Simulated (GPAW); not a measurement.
## Collinear magnetic orders of 1 ML Fe on Ta(001), 3 substrate layers with GPAW

A self-consistent run ends on one state, which hangs on the start. Several orders of 1 ML Fe on Ta(001), 3 substrate layers are started in GPAW and their energies compared.

Method: PBE; plane waves with GPAW's PAW setups, scalar-relativistic, in GPAW 26.7.0.

## Step 1: The structure

The cell holds 4 atoms: 3 Ta and 1 Fe. Cell: a = 3.303 Å, b = 3.303 Å, c = 18.638 Å, α = 90.0°, β = 90.0°, γ = 90.0°. pseudomorphic film on the substrate's lattice, hard-sphere layer spacings, unrelaxed, 14 A of vacuum. Vacuum lies along c.

## Step 2: Order 1, typed as ferro +

The parallel start comes first: it fits the smallest cell, keeps the most symmetry and shows whether parallel moments form.

order1.py reads:

```python
import json
import numpy as np
from ase import Atoms
from ase.parallel import paropen, parprint
from gpaw import GPAW

atoms = Atoms(['Ta', 'Ta', 'Ta', 'Fe'],
    cell=[[3.30256, 0.0, 0.0],
         [0.0, 3.30256, 0.0],
         [0.0, 0.0, 18.63782]],
    scaled_positions=[[0.0, 0.0, 0.37558],
         [0.5, 0.5, 0.464179],
         [0.0, 0.0, 0.552777],
         [0.5, 0.5, 0.62442]],
    pbc=True,
    magmoms=[0.0, 0.0, 0.0, 2.8])
atoms.calc = GPAW(mode={'name': 'pw', 'ecut': 500},
    xc='PBE',
    kpts={'size': (10, 10, 1), 'gamma': True},
    occupations={'name': 'fermi-dirac', 'width': 0.05},
    convergence={'density': 1e-05, 'energy': 1e-05},
    maxiter=250,
    symmetry={'tolerance': 1e-4},
    txt='order1.txt')
e = atoms.get_potential_energy(force_consistent=True)
res = {'free_energy': e, 'energy_sigma0': atoms.get_potential_energy(), 'fermi_energy': atoms.calc.get_fermi_level()}
res['moments'] = atoms.get_magnetic_moments().tolist()
res['total'] = atoms.get_magnetic_moment()
parprint('site moments (muB):', np.round(res['moments'], 3))
parprint(f"total moment: {res['total']:.3f} muB")
parprint(f'free energy: {e:.6f} eV')
atoms.calc.write('order1.gpw')
with paropen('results.json', 'w') as f:
    json.dump(res, f)
```

On the command line:

```bash
$ OMP_NUM_THREADS=1 mpirun -n 4 gpaw python order1.py > order1.log
```

What it wrote:

```text
site moments (muB): [ 0.023  0.083 -0.324  2.467]
total moment: 2.248 muB
free energy: -35.055348 eV

--- order1.txt ---
Input parameters:
  mode=PW(ecut=500),
  convergence={'density': 1e-05, 'energy': 1e-05},
  kpts=MonkhorstPack(size=(10, 10, 1), gamma=True),
  maxiter=250,
  occupations=Occupations(name='fermi-dirac', width=0.05),
  symmetry=Symmetry(tolerance=0.0001),
  xc=XC(name='PBE')

Diagonalizing LCAO Hamiltonian
Converting LCAO to pw mode
   .-------.
  /|       |
 * |       |
 | |       |
 | |       |
 | |       |
 | |       |
 | |       |
 | |       |
 | |       |
 | |  Fe   |
 | |       |
 Ta|       |
 | |  Ta   |
 | |       |
 | |       |
 Ta|       |
 | |       |
 | |       |
 | |       |
 | |       |
 | |       |
 | |       |
 | .-------.
 |/       /
 *-------*

Atoms  # Å, Bohr magnetons
|   | symbol |        x |        y |         z |    initial magnetic moments |
|---|--------|----------|----------|-----------|-----------------------------|
| 0 |     Ta | 0.000000 | 0.000000 |  6.999992 | ( 0.0000,  0.0000,  0.0000) |
| 1 |     Ta | 1.651280 | 1.651280 |  8.651285 | ( 0.0000,  0.0000,  0.0000) |
| 2 |     Ta | 0.000000 | 0.000000 | 10.302558 | ( 0.0000,  0.0000,  0.0000) |
| 3 |     Fe | 1.651280 | 1.651280 | 11.637828 | ( 0.0000,  0.0000,  2.8000) |

Unit cell  # Å
| periodic |        x |        y |         z |   lengths |    angles |
|----------|----------|----------|-----------|-----------|-----------|
|      yes | 3.302560 | 0.000000 |  0.000000 |  3.302560 | 90.000000 |
|      yes | 0.000000 | 3.302560 |  0.000000 |  3.302560 | 90.000000 |
|      yes | 0.000000 | 0.000000 | 18.637820 | 18.637820 | 90.000000 |

Number of symmetries: 8

BZ-sampling:
  Number of BZ points: 100
  Number of IBZ points: 21

  Monkhorst-Pack size: [10, 10, 1]
  Monkhorst-Pack shift: [0.05, 0.05, 0.0]

K-points  # in reciprocal-cell coordinates
|     |                                coordinates |     weight |
|-----|--------------------------------------------|------------|
|   0 | (  0.00000000,   0.00000000,   0.00000000) | 0.01000000 |
|   1 | (  0.10000000,   0.00000000,   0.00000000) | 0.04000000 |
|   2 | (  0.10000000,   0.10000000,   0.00000000) | 0.04000000 |
|   3 | (  0.20000000,   0.00000000,   0.00000000) | 0.04000000 |
|   4 | (  0.20000000,   0.10000000,   0.00000000) | 0.08000000 |
|   5 | (  0.20000000,   0.20000000,   0.00000000) | 0.04000000 |
|   6 | (  0.30000000,   0.00000000,   0.00000000) | 0.04000000 |
|   7 | (  0.30000000,   0.10000000,   0.00000000) | 0.08000000 |
|   8 | (  0.30000000,   0.20000000,   0.00000000) | 0.08000000 |
|   9 | (  0.30000000,   0.30000000,   0.00000000) | 0.04000000 |
| ... |                                            |            |
|  20 | (  0.50000000,   0.50000000,   0.00000000) | 0.01000000 |

Plane wave coefficients: 5204
Cutoff: 500.0 eV

Spin-components: 2 (collinear spins)
Bands:           34
Projectors:      24
Spin-degeneracy: 1
Datatype:        complex128

Parallelization:
  kpt:    4
  domain: 1
  band:   1

Density:
  Valence electrons: 47.0
  Components: 2
  Grid points: [18 18 98]
  Charge: 0.0  # |e|

Potential:
  Grid points: [18 18 98]

species:
  Ta:
    name:    Tantalum
    Z:       73.0
    valence: 13
    core:    60
    charge:  0.0  # [|e|]
    compensation charges:
      type: gauss
      rc: 0.42  # [Å]
      lmax: 2
    cutoffs:
      filter: 2.36  # [Å]
      core: 3.45  # [Å]
    projectors
    | kind |    occ | energy [eV] | rcut [Å] |
    |------|--------|-------------|----------|
    |   5s |  2.000 |     -72.790 |    1.365 |
    |   6s |  2.000 |      -5.429 |    1.365 |
    |   5p |  6.000 |     -39.427 |    1.349 |
    |   6p |  0.000 |      -1.396 |    1.349 |
    |   5d |  3.000 |      -3.603 |    1.307 |
    |    d |        |      23.609 |    1.307 |

    Using partial waves for Ta as LCAO basis

  Fe:
    name:    Iron
    Z:       26.0
    valence: 8
    core:    18
    charge:  0.0  # [|e|]
    compensation charges:
      type: gauss
      rc: 0.33  # [Å]
      lmax: 2
    cutoffs:
      filter: 2.06  # [Å]
      core: 2.67  # [Å]
    projectors
    | kind |    occ | energy [eV] | rcut [Å] |
    |------|--------|-------------|----------|
    |   4s |  2.000 |      -5.291 |    1.164 |
    |   4p |  0.000 |      -1.326 |    1.058 |
    |   3d |  6.000 |      -7.505 |    1.058 |
    |    s |        |      21.920 |    1.164 |
    |    p |        |      25.885 |    1.058 |
    |    d |        |      19.706 |    1.058 |

    Using partial waves for Fe as LCAO basis

Reference energy: -1307136.778803  # eV

eigensolver:
  PPCG
  Converge bands: occupied
  niter=2

density mixing:
  MSR1-Mixer
  Pratt-step length: 0.05
  Maximum mixing coefficient: 0.75
  Old densities: 10
  SVD Regularization: 0.005
  Good broyden scale: 1.0
  Trust region scale: 1.0
  Backstep threshold: 4.0
  History deletion threshold: 6.0
  Fourier metric: weight=20.0, sigma=0.015

occupation numbers:
  Fermi-Dirac:
    width: 0.0500  # eV

poisson solver:
  ecut: 4000.0  # eV

xc functional:
  name: PBE with 2 nearest neighbor stencil

convergence criteria:
- Maximum integral of absolute [dens]ity change: 1e-05 electrons / valence electron
- Maximum [total energy] change in last 3 cyles: 1e-05 eV / valence electron
- Maximum integral of absolute [eigenst]ate change: 4e-08 eV^2 / valence electron
maximum number of iterations: 250

SCF iterations
|iter     |      energy | eigst |  dens |  magmom |
|---------|-------------|-------|-------|---------|
|iter:   1|       0s |  -38.284636 | +0.15 |       |  +2.8050|
|iter:   2|       3s |  -38.156109 | -0.82 | -0.82 |  +2.7229|
|iter:   3|       6s |  -36.419138 | -1.45 | -0.85 |  +2.7402|
|iter:   4|       9s |  -35.555967 | -1.01 | -0.96 |  +2.6322|
|iter:   5|      12s |  -35.232900 | -1.88 | -1.13 |  +2.5744|
|iter:   6|      14s |  -35.081448 | -1.75 | -1.21 |  +2.4808|
|iter:   7|      17s |  -34.977695 | -1.72 | -1.34 |  +2.3752|
|iter:   8|      20s |  -34.999113 | -2.40 | -1.61 |  +2.3192|
|iter:   9|      23s |  -35.016256 | -2.99 | -1.82 |  +2.2672|
|iter:  10|      26s |  -35.025488 | -3.22 | -2.03 |  +2.2330|
|iter:  11|      29s |  -35.029465 | -3.73 | -2.45 |  +2.2286|
|iter:  12|      31s |  -35.028735 | -4.03 | -2.28 |  +2.2287|
|iter:  13|      34s |  -35.029663 | -4.24 | -2.69 |  +2.2346|
|iter:  14|      37s |  -35.029879 | -4.80 | -3.05 |  +2.2411|
|iter:  15|      40s |  -35.029822c| -5.47 | -3.22 |  +2.2444|
|iter:  16|      43s |  -35.029803c| -6.12 | -3.48 |  +2.2473|
|iter:  17|      46s |  -35.029785c| -6.73 | -3.90 |  +2.2481|
|iter:  18|      49s |  -35.029793c| -7.04 | -3.95 |  +2.2479|
|iter:  19|      52s |  -35.029786c| -7.17 | -4.21 |  +2.2483|
|iter:  20|      54s |  -35.029784c| -7.52c| -4.47 |  +2.2483|
|iter:  21|      56s |  -35.029785c| -7.76c| -4.82 |  +2.2482|
|iter:  22|      57s |  -35.029784c| -8.18c| -5.05c|  +2.2481|

Converged in 22 steps
Energy contributions relative to reference atoms: (reference = -1307136.778803)

Energy contributions:
  Kinetic:          10.034384
  Coulomb:         -13.489204
  Zero:             -0.734882
  External:          0.000000
  Xc:              -30.814518
  Entropy:          -0.051129
  Spinorbit:         0.000000
  ----------------------------
  Free energy:     -35.055348
  Extrapolated:    -35.029784

dipole moment: (-23.744473, -23.744473, -0.020609)  # |e|*Ang

Total magnetic moment: (0.000000, 0.000000, 2.248125)

Local magnetic moments
|        x |        y |         z |
|----------|----------|-----------|
| 0.000000 | 0.000000 |  0.022623 |  # Ta   0
| 0.000000 | 0.000000 |  0.082988 |  # Ta   1
| 0.000000 | 0.000000 | -0.323758 |  # Ta   2
| 0.000000 | 0.000000 |  2.466698 |  # Fe   3

Fermi level: 1.226
Eigenvalues  # (at kpt = [0.000, 0.000, 0.000])
| band index |      eig [eV] | occ [0-1] |      eig [eV] | occ [0-1] |
|------------|---------------|-----------|---------------|-----------|
|          0 |       -66.875 |     1.000 |       -66.864 |     1.000 |
|        ... |               |           |               |           |
|         14 |        -2.616 |     1.000 |        -2.362 |     1.000 |
|         15 |        -2.356 |     1.000 |        -2.282 |     1.000 |
|         16 |        -1.919 |     1.000 |        -1.205 |     1.000 |
|         17 |        -1.571 |     1.000 |        -0.791 |     1.000 |
|         18 |        -0.998 |     1.000 |         0.895 |     0.999 |
|         19 |        -0.998 |     1.000 |         1.134 |     0.864 |
|         20 |        -0.571 |     1.000 |         1.342 |     0.090 |
|         21 |        -0.027 |     1.000 |         1.342 |     0.090 |
|         22 |         0.488 |     1.000 |         1.448 |     0.012 |
|         23 |         1.208 |     0.591 |         1.619 |     0.000 |
|         24 |         1.623 |     0.000 |         1.619 |     0.000 |
|         25 |         1.623 |     0.000 |         1.695 |     0.000 |
|         26 |         2.329 |     0.000 |         2.489 |     0.000 |
|         27 |         2.525 |     0.000 |         2.494 |     0.000 |
|         28 |         2.525 |     0.000 |         2.494 |     0.000 |
|         29 |         3.286 |     0.000 |         3.582 |     0.000 |
|        ... |               |           |               |           |
|         33 |         5.018 |     0.000 |         5.046 |     0.000 |

No gap
No difference between direct/indirect transitions
```

The job ended after 63 s (4 MPI ranks of Arm Neoverse V2, shared host; peak memory 1.1 GiB; 4.2 min of CPU time).

Spin moment in the augmentation sphere by atom:

```tsv
atom	spin moment in the augmentation sphere (μB)
Ta1	0.02
Ta2	0.08
Ta3	-0.32
Fe4	2.47
```

Numbers from this step:

```
magnetization : 2.248 μB
final state   : ferromagnetic
```

After 22 cycles the largest moment stands at 2.47 μB.

## Step 3: Start 2: antiferro q=(0,1/2,0) +-

Another pattern of signs weighs the neighbour shells otherwise.

This order needs a doubled cell of 8 atoms. Its mesh is chosen so that both cells sample the same points.

order2.py reads:

```python
import json
import numpy as np
from ase import Atoms
from ase.parallel import paropen, parprint
from gpaw import GPAW

atoms = Atoms(['Ta', 'Ta', 'Ta', 'Ta', 'Ta', 'Ta', 'Fe', 'Fe'],
    cell=[[3.30256, 0.0, 0.0],
         [0.0, 6.60512, 0.0],
         [0.0, 0.0, 18.63782]],
    scaled_positions=[[0.0, 0.0, 0.37558],
         [0.0, 0.5, 0.37558],
         [0.5, 0.25, 0.464179],
         [0.5, 0.75, 0.464179],
         [0.0, 0.0, 0.552777],
         [0.0, 0.5, 0.552777],
         [0.5, 0.25, 0.62442],
         [0.5, 0.75, 0.62442]],
    pbc=True,
    magmoms=[0.0, 0.0, 0.0, 0.0, 0.0, 0.0, 2.8, -2.8])
atoms.calc = GPAW(mode={'name': 'pw', 'ecut': 500},
    xc='PBE',
    kpts={'size': (10, 5, 1), 'gamma': True},
    occupations={'name': 'fermi-dirac', 'width': 0.05},
    convergence={'density': 1e-05, 'energy': 1e-05},
    maxiter=250,
    symmetry={'tolerance': 1e-4},
    txt='order2.txt')
e = atoms.get_potential_energy(force_consistent=True)
res = {'free_energy': e, 'energy_sigma0': atoms.get_potential_energy(), 'fermi_energy': atoms.calc.get_fermi_level()}
res['moments'] = atoms.get_magnetic_moments().tolist()
res['total'] = atoms.get_magnetic_moment()
parprint('site moments (muB):', np.round(res['moments'], 3))
parprint(f"total moment: {res['total']:.3f} muB")
parprint(f'free energy: {e:.6f} eV')
atoms.calc.write('order2.gpw')
with paropen('results.json', 'w') as f:
    json.dump(res, f)
```

On the command line:

```bash
$ OMP_NUM_THREADS=1 mpirun -n 4 gpaw python order2.py > order2.log
```

What it wrote:

```text
site moments (muB): [-0.     0.     0.015 -0.015 -0.    -0.     2.356 -2.356]
total moment: -0.000 muB
free energy: -70.069689 eV

--- order2.txt ---
Input parameters:
  mode=PW(ecut=500),
  convergence={'density': 1e-05, 'energy': 1e-05},
  kpts=MonkhorstPack(size=(10, 5, 1), gamma=True),
  maxiter=250,
  occupations=Occupations(name='fermi-dirac', width=0.05),
  symmetry=Symmetry(tolerance=0.0001),
  xc=XC(name='PBE')

Diagonalizing LCAO Hamiltonian
Converting LCAO to pw mode
     .-------.
    /|       |
   / |       |
  /  |       |
 *   |       |
 |   |       |
 |   |       |
 |   |       |
 |   |       |
 |   |       |
 |   |  Fe   |
 |   |       |
 | Ta|Fe     |
 |   |  Ta   |
 Ta  |       |
 |   |Ta     |
 | Ta|       |
 |   |       |
 Ta  |       |
 |   |       |
 |   |       |
 |   |       |
 |   |       |
 |   .-------.
 |  /       /
 | /       /
 |/       /
 *-------*

Atoms  # Å, Bohr magnetons
|   | symbol |        x |        y |         z |    initial magnetic moments |
|---|--------|----------|----------|-----------|-----------------------------|
| 0 |     Ta | 0.000000 | 0.000000 |  6.999992 | ( 0.0000,  0.0000,  0.0000) |
| 1 |     Ta | 0.000000 | 3.302560 |  6.999992 | ( 0.0000,  0.0000,  0.0000) |
| 2 |     Ta | 1.651280 | 1.651280 |  8.651285 | ( 0.0000,  0.0000,  0.0000) |
| 3 |     Ta | 1.651280 | 4.953840 |  8.651285 | ( 0.0000,  0.0000,  0.0000) |
| 4 |     Ta | 0.000000 | 0.000000 | 10.302558 | ( 0.0000,  0.0000,  0.0000) |
| 5 |     Ta | 0.000000 | 3.302560 | 10.302558 | ( 0.0000,  0.0000,  0.0000) |
| 6 |     Fe | 1.651280 | 1.651280 | 11.637828 | ( 0.0000,  0.0000,  2.8000) |
| 7 |     Fe | 1.651280 | 4.953840 | 11.637828 | ( 0.0000,  0.0000, -2.8000) |

Unit cell  # Å
| periodic |        x |        y |         z |   lengths |    angles |
|----------|----------|----------|-----------|-----------|-----------|
|      yes | 3.302560 | 0.000000 |  0.000000 |  3.302560 | 90.000000 |
|      yes | 0.000000 | 6.605120 |  0.000000 |  6.605120 | 90.000000 |
|      yes | 0.000000 | 0.000000 | 18.637820 | 18.637820 | 90.000000 |

Number of symmetries: 2

BZ-sampling:
  Number of BZ points: 50
  Number of IBZ points: 18

  Monkhorst-Pack size: [10, 5, 1]
  Monkhorst-Pack shift: [0.05, 0.0, 0.0]

Plane wave coefficients: 10388
Cutoff: 500.0 eV

Spin-components: 2 (collinear spins)
Bands:           61
Projectors:      48
Spin-degeneracy: 1
Datatype:        complex128

Parallelization:
  kpt:    4
  domain: 1
  band:   1

Density:
  Valence electrons: 94.0
  Components: 2
  Grid points: [18 35 98]
  Charge: 0.0  # |e|

Potential:
  Grid points: [18 35 98]

[... setups left out ...]
Reference energy: -2614273.557605  # eV

eigensolver:
  PPCG
  Converge bands: occupied
  niter=2

density mixing:
  MSR1-Mixer
  Pratt-step length: 0.05
  Maximum mixing coefficient: 0.75
  Old densities: 10
  SVD Regularization: 0.005
  Good broyden scale: 1.0
  Trust region scale: 1.0
  Backstep threshold: 4.0
  History deletion threshold: 6.0
  Fourier metric: weight=20.0, sigma=0.015

occupation numbers:
  Fermi-Dirac:
    width: 0.0500  # eV

poisson solver:
  ecut: 4000.0  # eV

xc functional:
  name: PBE with 2 nearest neighbor stencil

convergence criteria:
- Maximum integral of absolute [dens]ity change: 1e-05 electrons / valence electron
- Maximum [total energy] change in last 3 cyles: 1e-05 eV / valence electron
- Maximum integral of absolute [eigenst]ate change: 4e-08 eV^2 / valence electron
maximum number of iterations: 250

SCF iterations
|iter     |      energy | eigst |  dens |  magmom |
|---------|-------------|-------|-------|---------|
|iter:   1|       0s |  -76.705855 | +0.19 |       |  -0.0000|
|iter:   2|       9s |  -75.297624 | -0.49 | -0.84 |  -0.0000|
|iter:   3|      18s |  -72.953359 | -1.15 | -0.90 |  -0.0000|
|iter:   4|      27s |  -71.075051 | -0.77 | -0.98 |  +0.0000|
|iter:   5|      36s |  -70.479577 | -1.59 | -1.16 |  -0.0000|
|iter:   6|      46s |  -70.100545 | -1.65 | -1.24 |  +0.0000|
|iter:   7|      55s |  -69.944004 | -1.57 | -1.40 |  -0.0000|
|iter:   8|      64s |  -69.974653 | -2.24 | -1.64 |  +0.0000|
|iter:   9|      73s |  -70.007531 | -2.82 | -1.90 |  -0.0000|
|iter:  10|      82s |  -70.024254 | -2.95 | -2.09 |  +0.0000|
|iter:  11|      91s |  -70.018322 | -3.38 | -2.23 |  -0.0000|
|iter:  12|     100s |  -70.020596 | -3.72 | -2.75 |  +0.0000|
|iter:  13|     109s |  -70.020205 | -3.87 | -2.65 |  -0.0000|
|iter:  14|     118s |  -70.020403c| -4.38 | -2.75 |  +0.0000|
|iter:  15|     127s |  -70.020702c| -4.45 | -2.99 |  -0.0001|
|iter:  16|     136s |  -70.021670 | -4.34 | -3.21 |  +0.0008|
|iter:  17|     145s |  -70.022323 | -4.38 | -2.85 |  -0.0011|
|iter:  18|     154s |  -70.020942 | -4.31 | -2.71 |  +0.0000|
|iter:  19|     163s |  -70.020970 | -5.38 | -3.58 |  -0.0001|
|iter:  20|     172s |  -70.020944c| -5.68 | -3.61 |  -0.0002|
|iter:  21|     181s |  -70.020946c| -5.91 | -3.81 |  -0.0002|
|iter:  22|     191s |  -70.020931c| -6.49 | -4.02 |  -0.0001|
|iter:  23|     200s |  -70.020932c| -6.99 | -4.33 |  -0.0001|
|iter:  24|     209s |  -70.020929c| -6.99 | -4.34 |  -0.0001|
|iter:  25|     218s |  -70.020912c| -6.32 | -4.41 |  -0.0001|
|iter:  26|     227s |  -70.020921c| -6.95 | -3.90 |  -0.0001|
|iter:  27|     236s |  -70.020925c| -7.38 | -4.59 |  -0.0000|
|iter:  28|     241s |  -70.020922c| -7.97c| -4.96 |  -0.0000|
|iter:  29|     245s |  -70.020922c| -8.16c| -5.23c|  -0.0000|

Converged in 29 steps
Energy contributions relative to reference atoms: (reference = -2614273.557605)

Energy contributions:
  Kinetic:          18.827903
  Coulomb:         -25.718537
  Zero:             -1.470390
  External:          0.000000
  Xc:              -61.611131
  Entropy:          -0.097534
  Spinorbit:         0.000000
  ----------------------------
  Free energy:     -70.069689
  Extrapolated:    -70.020922

dipole moment: (-47.486541, -47.486608, -0.004942)  # |e|*Ang

Total magnetic moment: (0.000000, 0.000000, -0.000027)

Local magnetic moments
|        x |        y |         z |
|----------|----------|-----------|
| 0.000000 | 0.000000 | -0.000000 |  # Ta   0
| 0.000000 | 0.000000 |  0.000001 |  # Ta   1
| 0.000000 | 0.000000 |  0.015441 |  # Ta   2
| 0.000000 | 0.000000 | -0.015442 |  # Ta   3
| 0.000000 | 0.000000 | -0.000009 |  # Ta   4
| 0.000000 | 0.000000 | -0.000007 |  # Ta   5
| 0.000000 | 0.000000 |  2.356170 |  # Fe   6
| 0.000000 | 0.000000 | -2.356160 |  # Fe   7

Fermi level: 1.265
Eigenvalues  # (at kpt = [0.000, 0.000, 0.000])
| band index |      eig [eV] | occ [0-1] |      eig [eV] | occ [0-1] |
|------------|---------------|-----------|---------------|-----------|
|          0 |       -66.821 |     1.000 |       -66.821 |     1.000 |
|        ... |               |           |               |           |
|         37 |        -0.535 |     1.000 |        -0.535 |     1.000 |
|         38 |         0.285 |     1.000 |         0.285 |     1.000 |
|         39 |         0.313 |     1.000 |         0.313 |     1.000 |
|         40 |         0.371 |     1.000 |         0.371 |     1.000 |
|         41 |         0.413 |     1.000 |         0.413 |     1.000 |
|         42 |         0.633 |     1.000 |         0.633 |     1.000 |
|         43 |         1.074 |     0.979 |         1.074 |     0.979 |
|         44 |         1.175 |     0.858 |         1.175 |     0.858 |
|         45 |         1.330 |     0.215 |         1.330 |     0.215 |
|         46 |         1.355 |     0.143 |         1.355 |     0.143 |
|         47 |         1.429 |     0.037 |         1.429 |     0.037 |
|         48 |         1.682 |     0.000 |         1.682 |     0.000 |
|         49 |         1.687 |     0.000 |         1.687 |     0.000 |
|         50 |         1.911 |     0.000 |         1.911 |     0.000 |
|         51 |         2.310 |     0.000 |         2.310 |     0.000 |
|         52 |         2.464 |     0.000 |         2.464 |     0.000 |
|        ... |               |           |               |           |
|         60 |         4.046 |     0.000 |         4.046 |     0.000 |

No gap
No difference between direct/indirect transitions
```

Wall time 4.3 min (4 MPI ranks); peak memory 1.8 GiB; 17 min of CPU time.

Spin moment in the augmentation sphere by atom:

```tsv
atom	spin moment in the augmentation sphere (μB)
Ta1	0.00
Ta2	0.00
Ta3	0.02
Ta4	-0.02
Ta5	0.00
Ta6	0.00
Fe7	2.36
Fe8	-2.36
```

Read from the output:

```
magnetization : 0 μB
final state   : antiferromagnetic
```

It lies 20.5 meV a seeded atom over the first start, and its largest moment is 2.36 μB against 2.47 μB.

[end of part 1 of 2]

[Logs and program files are shortened in this print: banners, set-up blocks, solver, clock and traceback lines can be left out without a mark of their own.]

[Logs are printed without paths, hosts, clocks, repeated set-up lines and the standing remarks that a program may print on its own settings, such as how far it seeks lower states.]

[Hosts, paths, dates, database ids (printed as entryN), source tags and the programs' standing remarks are cut or masked in the printed files.]

[Where a cell is said to come from a database of computed structures, the database is the Materials Project.]
